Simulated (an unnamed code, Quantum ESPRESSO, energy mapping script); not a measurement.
# Quantum ESPRESSO and the unnamed code on the magnetic orders of CrTe in the zinc-blende structure

The same magnetic orders of CrTe in the zinc-blende structure were run in two programs at one level. How far do energies, moments and couplings agree?

Calculated with Quantum ESPRESSO 7.5; PBE with U = 3.85 eV on Cr d, ortho-atomic projectors; plane waves, U on orthogonalised atomic orbitals unless named otherwise, collinear spin, no spin–orbit coupling.

### Step 1. Starting point

It takes space group F-43m (No. 216, cubic). Conventional cell: a = 6.268 Å, b = 6.268 Å, c = 6.268 Å, α = 90.00°, β = 90.00°, γ = 90.00°. Nearest to Cr lie 4 Te at 2.71 Å. Nearest to Te lie 4 Cr at 2.71 Å. zincblende prototype, lattice guessed from radii. Farther neighbours and most contacts between anions are not listed.

This cell was built for the study (zincblende prototype, lattice guessed from radii), not taken from an experiment; the compound need not form in this structure.

The cell was relaxed beforehand in the unnamed code under PBEsol with U = 3.68 eV on Cr d, ortho-atomic projectors, from parallel moments.

### Step 2. The lowest order in Quantum ESPRESSO

The potential files are PseudoDojo's for PBE; pw.x takes the functional from them.

pw.in

```
&control
  calculation = 'scf'
  prefix = 'pw'
  outdir = './tmp/'
  pseudo_dir = './pseudo/'
  verbosity = 'low'
/
&system
  ibrav = 0
  nat = 4
  ntyp = 2
  ecutwfc = 86
  ecutrho = 344
  nbnd = 46
  occupations = 'smearing'
  smearing = 'fd'
  degauss = 0.00367493
  nspin = 2
  starting_magnetization(1) = 0.2143
/
&electrons
  conv_thr = 1.0e-08
  electron_maxstep = 120
  mixing_beta = 0.3
  mixing_mode = 'plain'
/
ATOMIC_SPECIES
  Cr 51.9961 Cr.upf
  Te 127.6000 Te.upf
CELL_PARAMETERS angstrom
  0.00000000 -3.13401183 -3.13401183
  -3.13401183 0.00000000 -3.13401183
  3.13401183 3.13401183 -6.26802366
ATOMIC_POSITIONS crystal
  Cr 0.50000000 0.50000000 0.50000000
  Cr 0.00000000 0.00000000 0.00000000
  Te 0.12500000 0.12500000 0.62500000
  Te 0.62500000 0.62500000 0.12500000
K_POINTS automatic
  8 8 8 0 0 0
HUBBARD {ortho-atomic}
U Cr-3d 3.85
```

Started as:

```console
OMP_NUM_THREADS=1 mpirun -n 8 pw.x -nk 8 -in pw.in > pw.out
```

Numbers of over 12 decimals in the logs are rounded to 6 here.

What it wrote:

```text
Program PWSCF v.7.5 starts
[...]
unit-cell volume          =     830.9186 (a.u.)^3
     number of atoms/cell      =            4
[...]
number of electrons       =        60.00
     number of Kohn-Sham states=           46
     kinetic-energy cutoff     =      86.0000  Ry
     charge density cutoff     =     344.0000  Ry
     scf convergence threshold =      1.0E-08
[...]
xc contribution           =    -151.83213923 Ry
     ewald contribution        =    -410.57934382 Ry
     Hubbard energy            =       0.15074586 Ry
     total magnetization       =     8.00 Bohr mag/cell
     absolute magnetization    =     9.78 Bohr mag/cell
     convergence has been achieved in  12 iterations
=------------------------------------------------------------------------------=
   JOB DONE.
=------------------------------------------------------------------------------=
[key lines of the parts left out:]
!    total energy              =    -775.24507088 Ry
the Fermi energy is     7.2294 ev
```

### Step 3. The same order in the unnamed code

The unnamed code runs on the same PseudoDojo potentials. Its orders start from carried occupation matrices.

input.yaml

```yaml
crystal:
  lattice:
    - [0.0, -3.134011828, -3.134011828]
    - [-3.134011828, 0.0, -3.134011828]
    - [3.134011828, 3.134011828, -6.268023656]
  atoms:
    - { symbol: Cr, position: [0.5, 0.5, 0.5], spin: 3.0 }
    - { symbol: Cr, position: [0.0, 0.0, 0.0], spin: 3.0 }
    - { symbol: Te, position: [0.125, 0.125, 0.625] }
    - { symbol: Te, position: [0.625, 0.625, 0.125] }
magnetization:
  spin_polarized: true
kpoints:
  mp_grid: { grid: [8, 8, 8] }
hamiltonian:
  xc: pbe
  hubbard:
    sites:
      - { species: Cr, l: d, u_eff: 3.85 }
      - { site: 0, l: d, u_eff: 3.85, starting_ns: [{ spin: up, occupation_matrix: cr1_major }, { spin: down, occupation_matrix: cr1_minor }] }
      - { site: 1, l: d, u_eff: 3.85, starting_ns: [{ spin: up, occupation_matrix: cr1_major }, { spin: down, occupation_matrix: cr1_minor }] }
    projectors: ortho-atomic
    occupation_matrices:
      cr1_major:
        matrix:
          - [0.974, 0.0, 0.0, 0.0, 0.0]
          - [0.0, 0.9, 0.0, 0.0, 0.0]
          - [0.0, 0.0, 0.9, 0.0, 0.0]
          - [0.0, 0.0, 0.0, 0.974, 0.0]
          - [0.0, 0.0, 0.0, 0.0, 0.9]
      cr1_minor:
        matrix:
          - [0.024, 0.0, 0.0, 0.0, 0.0]
          - [0.0, 0.059, 0.0, 0.0, 0.0]
          - [0.0, 0.0, 0.059, 0.0, 0.0]
          - [0.0, 0.0, 0.0, 0.024, 0.0]
          - [0.0, 0.0, 0.0, 0.0, 0.059]
  pseudopotentials: { kind: nc, accuracy: standard }
scf:
  occupations: { method: fermi_dirac, width: 0.05 }
output:
  eigenvalues: true
basis:
  ecutwfc: 1170.09
```

Started as:

```console
dft run input.yaml --threads 8 --pin off --max-ram 14336MiB --backend cpu --events-out ev --progress --plain --runs-dir out
```

What it wrote:

```text
Warning: basis.ecutwfc = 1170.09 eV is below the records' recommended 1278.935154 eV, and the density's cutoff is lower with it unless basis.ecutrho_ratio is high enough to keep the records' density cutoff: compare with a run at a higher cutoff
Engine: dft, aarch64-unknown-linux-gnu
Pseudopotentials: kind: nc
[...]
k-point 0 ↑: bands = [... 26 lower, 4.7795, 4.7795, 4.9417, 4.9417, 5.4172, 7.8630, 7.8630, 9.0930, ... 6 higher]
  k-point 1 ↑: bands = [... 26 lower, 4.7775, 4.7775, 4.9251, 4.9251, 5.5130, 7.9081, 7.9081, 8.6587, ... 6 higher]
  k-point 2 ↑: bands = [... 26 lower, 4.7745, 4.7745, 4.8831, 4.8831, 5.7892, 8.0276, 8.0350, 8.0350, ... 6 higher]
  k-point 64 ↓: bands = [... 26 lower, 10.3750, 10.9483, 11.3566, 11.5410, 11.8314, 11.9686, 12.4401, 12.5262, ... 6 higher]
Occupation matrices written to <dir>
[key lines of the parts left out:]
SCF converged after 12 iterations
Magnetization: 8.0000 μB (34.0000 up, 26.0000 down)
Free energy (F): -10543.791880 eV
Fermi energy:    7.225569 eV
```

Wall time 38 s (8 threads); peak memory 2.5 GiB; 4.9 min of CPU time.

### Step 4. Side by side

Energies from the parallel order of the same cell, in meV a magnetic atom:

| order | QE | unnamed code | difference | largest moment, QE (μB) | largest moment, the unnamed code (μB) |
| --- | --- | --- | --- | --- | --- |
| compensated +− in cell A | 229.84 | 230.16 | 0.32 | 3.91 | 3.91 |
| compensated +− in cell B | 312.14 | 312.42 | 0.27 | 3.91 | 3.91 |
| uncompensated ++− in cell C | 138.61 | 138.76 | 0.16 | 3.93 | 3.92 |

Couplings fitted to these energies (E = −Σ J e·e over ordered pairs):

| pair | distance (Å) | J, QE (meV) | J, the unnamed code (meV) |
| --- | --- | --- | --- |
| Cr–Cr | 4.43 | 19.5 | 19.5 |
| Cr–Cr | 6.27 | -0.918 | -0.911 |

Adding the shell at 7.68 Å gives 23, -0.36 and -1.8 meV and a mean-field temperature of 1795 K, an exact solve that tests nothing.

### Step 5. Summary of results

```
largest difference in energy                   : 0.319 meV
scale of the energies                          : 312 meV
CPU time of the finished orders, unnamed       : 19 min
```

The programs differ by 0.32 meV at most, 0.10 % of the largest energy, and rank the opposed orders alike. The lowest order is parallel in both. With one set of potentials what remains is cutoff, convergence and implementation. Moments are counted in each program's own spheres or projectors. The fits miss the energies by up to 10 and 10 meV, so couplings that add less than that to an energy are not resolved. The cell was built from a prototype and relaxed; a distortion that needs a larger cell, or another structure that the compound may prefer, is not captured.

[Logs and program files are shortened in this print: banners, set-up blocks, solver, clock and traceback lines can be left out without a mark of their own.]

[Logs are printed without paths, hosts, clocks, repeated set-up lines and the standing remarks that a program may print on its own settings, such as how far it seeks lower states.]

[Hosts, paths, dates, database ids (printed as entryN), source tags and the programs' standing remarks are cut or masked in the printed files.]

[Where a cell is said to come from a database of computed structures, the database is the Materials Project.]
